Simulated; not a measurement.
Records of electronic-structure calculations.

```cif
data_cd3sn4s8i6
_symmetry_space_group_name_H-M 'P 1'
_symmetry_Int_Tables_number 1
_cell_length_a 7.4277
_cell_length_b 7.4277
_cell_length_c 23.5280
_cell_angle_alpha 90.000
_cell_angle_beta 90.000
_cell_angle_gamma 120.000
_cell_volume 1124.15
loop_
_atom_site_label
_atom_site_type_symbol
_atom_site_fract_x
_atom_site_fract_y
_atom_site_fract_z
_atom_site_occupancy
I1 I 0.00000 0.00000 0.70891 1
I2 I 0.33333 0.66667 0.70904 1
I3 I 0.66667 0.33333 0.71052 1
Cd4 Cd 0.33451 0.33342 0.63643 1
Cd5 Cd 0.66658 0.00108 0.63643 1
Cd6 Cd 0.99892 0.66549 0.63643 1
I7 I 0.33633 0.00278 0.56360 1
I8 I 0.66645 0.66367 0.56360 1
I9 I 0.99722 0.33355 0.56360 1
S10 S 0.17024 0.33378 0.41606 1
S11 S 0.16354 0.82976 0.41606 1
S12 S 0.66667 0.33333 0.41692 1
S13 S 0.66622 0.83646 0.41606 1
Sn14 Sn 0.33333 0.66667 0.35358 1
Sn15 Sn 0.33387 0.16678 0.35417 1
Sn16 Sn 0.83290 0.66613 0.35417 1
Sn17 Sn 0.83322 0.16710 0.35417 1
S18 S 0.99945 0.49792 0.29165 1
S19 S 0.00000 0.00000 0.29204 1
S20 S 0.50208 0.50153 0.29165 1
S21 S 0.49847 0.00055 0.29165 1
_calc_subject 'CdI2 on SnS2: bands of a van der Waals stack'
_calc_method 'DFT, PBE, plane-wave PAW, default files, scalar-relativistic (and 1 further level or step)'
_calc_program 'unnamed code'
_calc_settings_of_one_run 'cutoff 420 eV, 6×6×1 k-mesh, Fermi-Dirac occupations, smearing width 0.02 eV, photon energies (21.2, 40.8, 900, 1486.7, 8047.8) eV, gaussian fwhm 0.1 eV, lorentzian fwhm at zero 0.1 eV, sample temperature 77 K, light linear, analyser angle 30 deg from the beam (unpolarised) or the polarisation (linear), emission gaussian fwhm 0.3 eV, emission angle 45 deg from the normal, DOS method Gaussian, spectral half width 0.05 eV, supercell matrix ([2, 1, 0], [-1, 1, 0], [0, 0, 1]), paw, dipole on, PAW set soft 2'
_calc_cost '4 runs, 19 min in all on 4 threads of Arm Neoverse V1, shared host (the runs of this entry)'
_calc_notes 'The program’s warnings: xc potential rough in thin density. At 1486.7 eV the valence spectrum has its highest listed peak within 13 eV at 7.3 eV (Cd 4d), and the deeper Sn 4d line at 21.1 eV is higher still (without the spin–orbit splitting that a measurement shows). Spin–orbit coupling is left out, which matters for the heavy atoms here. Semilocal Kohn–Sham gaps are too small.'
_calc_least_gap_of_the_main_run_on_its_meshes_and_path '1.18 eV'
_calc_ionisation_potential_upper_and_lower_face '6.38 and 6.46 eV'
_calc_strongest_listed_peak_within_13_ev_of_the_zero_at_1486p7_ev '7.3 eV binding, mostly Cd 4d'
_calc_strongest_listed_peak_within_13_ev_of_the_zero_at_21p2_ev '0.2 eV binding, mostly I 5p'
_calc_cd_4d_centre_of_the_filled_part '-7.25 eV (10.0 states an atom)'
```

[Logs are printed without paths, hosts, clocks, repeated set-up lines and the standing remarks that a program may print on its own settings, such as how far it seeks lower states.]

[Hosts, paths, dates, database ids (printed as entryN), source tags and the programs' standing remarks are cut or masked in the printed files.]

[Maps of the electrostatic potential energy from the program leave out the sawtooth potential of an applied field or a dipole correction, so their vacuum need not be flat; work functions include it.]
